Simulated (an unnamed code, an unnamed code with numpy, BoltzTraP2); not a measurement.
# HfGe (invented, zincblende type): band edges, effective masses and transport, part 2 of 2

Aim: where do the bands of HfGe (invented, zincblende type) have their extrema, how heavy are electrons and holes, and what Seebeck coefficient follows?

unnamed code; DFT PBE, scalar-relativistic, plane waves, PAW.

So far, gap on the ground-state mesh (eV): step 2 (a first look on a coarse mesh) 0.582; step 4 (relaxing the structure) 0.190; step 5 (tight relaxation) 0.191; step 6 (band mesh and path) 0.191; step 7 (curvature at the band edges) 0.191. Also hole density-of-states mass at 300 K (m_e): step 8 (Boltzmann transport at constant relaxation time) 2.7.

### 9. The same bands in BoltzTraP2

A public code on the same bands checks the own sums.

This step: DFT PBE, scalar-relativistic, plane waves, PAW; rigid bands, constant relaxation time (BoltzTraP2 26.3.1).

Launch:

```console
> btp2 -vv -n 2 interpolate -m 5 -e -0.1 -E 0.1 boltztrap.boltztrap
> btp2 -vv -n 2 integrate interpolation.bt2 300:801:250
```

It took 4.5 s on 2 threads of Arm Neoverse V2, shared host; peak memory 0.41 GiB.

Resolved: 1.6 or more steps of the interpolation mesh to the thermal or Fermi wavevector, and some 400 points in the thermal shell; interpolated between the rows of .condtens and .halltens to the stated doping; x, y and z agree. Transport, by row:

| T (K) | doping (cm^-3, + holes) | mu - E_VBM (eV) | S x (uV/K) | sigma/tau x (1/(Ω m s)) | kappa_e/tau x (W/(m K s)) | R_H xyz, B along z (cm³/C) | resolved by the mesh |
| --- | --- | --- | --- | --- | --- | --- | --- |
| 300 | -1.00e21 | 0.293 | -107 | 2.47e19 | 1.68e14 | -0.00402 | yes |
| 300 | -3.00e20 | 0.2281 | -175.8 | 7.49e18 | 4.93e13 | -0.015 | yes |
| 300 | -1.00e20 | 0.1881 | -255.2 | 2.52e18 | 1.69e13 | -0.0472 | yes |
| 300 | -3.00e19 | 0.1529 | -339.2 | 7.79e17 | 8.32e12 | -0.151 | yes |
| 300 | -1.00e19 | 0.1253 | -338.9 | 3.07e17 | 1.06e13 | -0.278 | yes |
| 300 | -1.00e18 | 0.0966 | -28.2 | 1.77e17 | 1.62e13 | 0.398 | no |
| 300 | 1.00e18 | 0.0884 | 107.5 | 1.86e17 | 1.55e13 | 0.714 | no |
| 300 | 1.00e19 | 0.0595 | 353.6 | 3.61e17 | 9.48e12 | 0.736 | yes |
| 300 | 3.00e19 | 0.0318 | 327.9 | 9.38e17 | 8.31e12 | 0.307 | yes |
| 300 | 1.00e20 | -0.0038 | 240.1 | 3.01e18 | 1.91e13 | 0.0952 | yes |
| 300 | 3.00e20 | -0.0442 | 162.9 | 8.62e18 | 5.47e13 | 0.0322 | yes |
| 300 | 1.00e21 | -0.108 | 96.9 | 2.60e19 | 1.71e14 | 0.00982 | yes |
| 550 | -1.00e21 | 0.2734 | -163.7 | 2.47e19 | 2.75e14 | -0.00381 | yes |
| 550 | -3.00e20 | 0.1927 | -236.1 | 7.75e18 | 1.41e14 | -0.0121 | yes |
| 550 | -1.00e20 | 0.1403 | -217.8 | 3.41e18 | 1.81e14 | -0.0155 | yes |
| 550 | -3.00e19 | 0.1094 | -95.7 | 2.48e18 | 2.28e14 | 0.00918 | yes |
| 550 | -1.00e19 | 0.0994 | -34.3 | 2.40e18 | 2.35e14 | 0.0233 | no |
| 550 | -1.00e18 | 0.0936 | 1.6 | 2.39e18 | 2.36e14 | 0.0335 | no |
| 550 | 1.00e18 | 0.0926 | 8.3 | 2.39e18 | 2.35e14 | 0.035 | no |
| 550 | 1.00e19 | 0.0878 | 38.5 | 2.41e18 | 2.34e14 | 0.042 | no |
| 550 | 3.00e19 | 0.0761 | 106.4 | 2.55e18 | 2.23e14 | 0.0547 | yes |
| 550 | 1.00e20 | 0.0462 | 217.4 | 3.51e18 | 1.76e14 | 0.0604 | yes |
| 550 | 3.00e20 | -0.0057 | 228.1 | 7.91e18 | 1.39e14 | 0.031 | yes |
| 550 | 1.00e21 | -0.0832 | 159 | 2.35e19 | 2.66e14 | 0.00994 | yes |
| 800 | -1.00e21 | 0.2479 | -184.9 | 2.55e19 | 5.30e14 | -0.0033 | yes |
| 800 | -3.00e20 | 0.1585 | -175.4 | 1.07e19 | 6.75e14 | -0.00413 | yes |
| 800 | -1.00e20 | 0.1192 | -90.2 | 8.27e18 | 8.18e14 | 0.0013 | yes |
| 800 | -3.00e19 | 0.1063 | -48.8 | 7.94e18 | 8.46e14 | 0.00488 | no |
| 800 | -1.00e19 | 0.1005 | -28.9 | 7.86e18 | 8.53e14 | 0.00651 | no |
| 800 | -1.00e18 | 0.0964 | -14.4 | 7.81e18 | 8.57e14 | 0.0079 | no |
| 800 | 1.00e18 | 0.0959 | -12.8 | 7.81e18 | 8.57e14 | 0.00802 | no |
| 800 | 1.00e19 | 0.0939 | -5.7 | 7.82e18 | 8.56e14 | 0.00857 | no |
| 800 | 3.00e19 | 0.0894 | 10 | 7.83e18 | 8.54e14 | 0.00979 | no |
| 800 | 1.00e20 | 0.0734 | 64.5 | 8.07e18 | 8.33e14 | 0.0136 | yes |
| 800 | 3.00e20 | 0.0347 | 158.8 | 1.01e19 | 6.99e14 | 0.017 | yes |
| 800 | 1.00e21 | -0.0501 | 184.2 | 2.24e19 | 5.19e14 | 0.00934 | yes |

Where its mesh resolves the carriers it lies within 9 µV/K of the own sums, in the mean over directions.

### 10. Transport again, with the gap or the interpolation changed

Another number of star functions tests whether the interpolation has settled.

This step: DFT PBE, scalar-relativistic, plane waves, PAW (unnamed code with numpy post-processing).

Mean of the diagonal. The Seebeck coefficient by n-type doping:

| n-type doping (cm^-3) | 300 K (μV/K) | 600 K (μV/K) | 900 K (μV/K) |
| --- | --- | --- | --- |
| 1.0e17 | 38.4 | -1.4 | -19.1 |
| 1.0e18 | -27.6 | -3.6 | -19.6 |
| 3.0e18 | -160 | -8.4 | -20.7 |
| 1.0e19 | -347 | -25 | -24.3 |
| 3.0e19 | -344 | -71 | -34.7 |
| 1.0e20 | -258 | -184 | -69.6 |
| 3.0e20 | -177 | -234 | -143 |
| 1.0e21 | -106 | -171 | -182 |

Mean of the diagonal. Table of Seebeck coefficient by p-type doping:

| p-type doping (cm^-3) | 300 K (μV/K) | 600 K (μV/K) | 900 K (μV/K) |
| --- | --- | --- | --- |
| 1.0e17 | 53 | -0.9 | -19 |
| 1.0e18 | 116 | 1.2 | -18.6 |
| 3.0e18 | 230 | 6 | -17.5 |
| 1.0e19 | 357 | 22.6 | -13.8 |
| 3.0e19 | 328 | 68.1 | -3.3 |
| 1.0e20 | 240 | 178 | 32.9 |
| 3.0e20 | 162 | 226 | 115 |
| 1.0e21 | 96.7 | 168 | 180 |

The hot, lightly doped rows show conduction by both carriers. Its onset is set by the gap, which a semilocal level does not get right.

Settings: bands on 18×18×18 points, 2855 star functions (12 a point), sums on 120×120×120; no shift of the gap.

For p-type 1e18 cm⁻³ at 900 K the Seebeck coefficient goes from -18 to -19 µV/K.

### 11. A request that does not fit, k-mesh 10×10×10

In this try the input is made faulty on purpose, to show what that does.

An input tried on the way.

This step: DFT PBE, scalar-relativistic, plane waves, PAW (unnamed code).

input.yaml reads:

```yaml
crystal:
  lattice:
    - [0.0, 3.052470206, 3.052470206]
    - [3.052470206, 0.0, 3.052470206]
    - [3.052470206, 3.052470206, 0.0]
  atoms:
    - { symbol: Hf, position: [0.0, 0.0, 0.0] }
    - { symbol: Ge, position: [0.75, 0.75, 0.75] }
kpoints:
  mp_grid: { grid: [10, 10, 10] }
hamiltonian:
  xc: pbe
scf:
  occupations: { method: gaussian, width: 0.01 }
output:
  forces: true
  stress: true
  eigenvalues: true
  eigenstates: { kpoints: [[0, 0, 0]], nscf_kmesh: { grid: [4, 4, 4] } }
```

Launch:

```console
> dft run input.yaml --threads 2 --pin off --max-ram 5120MiB --backend cpu --events-out ev --progress --plain --runs-dir out
```

It took 0.04 s on 2 threads; peak memory 0.44 GiB.

The input was rejected at the start.

The program's message: “Error: inconsistent input (output.eigenstates.nscf_kmesh, output.eigenstates.kpoints): are both given — the table is made on a mesh or at listed k-points; remove one”

The fault put into the input: a mesh and a list of points at once; the table takes one of them.

### 12. A request that does not fit

input.yaml, as its differences from that of step 11:

```diff
@@ -18,2 +18,5 @@
   eigenvalues: true
-  eigenstates: { kpoints: [[0, 0, 0]], nscf_kmesh: { grid: [4, 4, 4] } }
+phonons:
+  method: dfpt
+  qmesh: [2, 2, 2]
+  carrier_mobility: {}
```

Elapsed: 0.01 s, on 2 threads; peak memory 0.44 GiB.

The input was rejected at the start.

The program's message: “Error: invalid value for `phonons.carrier_mobility`: set with method: dfpt — the carriers' mobility is built on the displaced supercells of the finite-displacement method alone, not yet on the respons …”

The fault put into the input: carrier mobility asked with linear response; it is built on displaced supercells, so the method must be fd.

### 13. Results

- gap: 0.191 eV, direct
- valence-band maximum: X
- conduction-band minimum: X
- electron masses (mₑ): 1.29, 1.29, 4.05
- electron valleys: 3
- hole valleys: 3
- hole masses along [100], from the top branch down (mₑ): 0.664, 0.664
- hole masses along [111], from the top branch down (mₑ): 1.02, 0.265
- Seebeck coefficient at 300 K, n-type 1e19 cm⁻³ (x, y, z): -348, -348, -348 µV/K
- Seebeck coefficient at 300 K, p-type 1e19 cm⁻³ (x, y, z): 358, 358, 358 µV/K

In words: HfGe (invented, zincblende type) has a direct gap of 0.19 eV at this level, from X to X. The conduction valley is strongly anisotropic: its heaviest mass is 3.1 times its lightest. The valence top is 2-fold degenerate, so holes have several branches whose masses depend on direction. At 1e20 cm⁻³ and 300 K the power factor over τ is about equal for electrons and holes. At low doping and high temperature, carriers excited across this gap cut the Seebeck coefficient and raise the Lorenz number. BoltzTraP2 and the finer own interpolation differ by 1 µV/K in the median over 10 shared points, 9 at most. Semilocal functionals usually give gaps that are too small, and light masses that are too light along with them. Spin–orbit coupling is left out, which can shift and split bands of the heavier elements. The structure was built on a prototype and is not known to exist; its stability against other structures was not tested. An elastic constant combination is negative: this structure is mechanically unstable.

[Launcher and loader lines and one remark on files are left out of these logs.]

[Logs are printed without paths, hosts, clocks, repeated set-up lines and the standing remarks that a program may print on its own settings, such as how far it seeks lower states.]

[Hosts, paths, dates, database ids (printed as entryN), source tags and the programs' standing remarks are cut or masked in the printed files.]
